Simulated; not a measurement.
Computed results, one entry a study.

**How much does Ti in Al(100), 2x2 scatter?**

The cell holds 48 atoms: 47 Al and 1 Ti. Cell: a = 5.725 Å, b = 5.725 Å, c = 24.288 Å, α = 90.0°, β = 90.0°, γ = 90.0°. It derives from Al. Regions: lead, 24 atoms (24 Al); scattering region, 24 atoms (23 Al and 1 Ti). The structure is stacked along c, and the current runs across the ab planes.

- method: plane-wave DFT, PBE, PAW files; relaxation with the lead's layers held; PAW set soft_1 (and 2 further levels or steps)
- program: unnamed code
- settings of one run: cutoff 420 eV, 4×4×1 k-mesh, Fermi-Dirac occupations, smearing width 0.1 eV, face Al(100), defect Ti, site substitutional, lateral cell 2x2, PAW set soft 1
- cost: 3 runs, 7.2 min in all on 4 threads of Intel Xeon Platinum 8488C (Sapphire Rapids), shared host (the runs of this entry)
- notes: This run has no spin polarisation although its electron count is odd. The program’s warnings: symmetry narrowed by constraints.
- share of channels that pass, rigid: 0.650
- area resistance, rigid: 0.364 fΩ m²
- resistivity per at.% from the area resistance, times 3/4, rigid: 5.40 µΩ cm
- share of channels that pass, relaxed: 0.662
- area resistance, relaxed: 0.350 fΩ m²
- resistivity per at.% from the area resistance, times 3/4, relaxed: 5.19 µΩ cm

The plane of defects adds 0.35 fΩ m². Scaled to one atomic per cent that is 6.9 µΩ cm as it stands and 5.2 with the factor 3/4 for isotropic scattering on a spherical Fermi surface; with the reflection in place of the resistance taken as linear in the density it would be 3.4. These are rough estimates of the dilute value, not bounds. One Ti in each 2x2 cell reflects 34 % of the lead's channels.

[Hosts, paths, dates, database ids (printed as entryN), source tags and the programs' standing remarks are cut or masked in the printed files.]
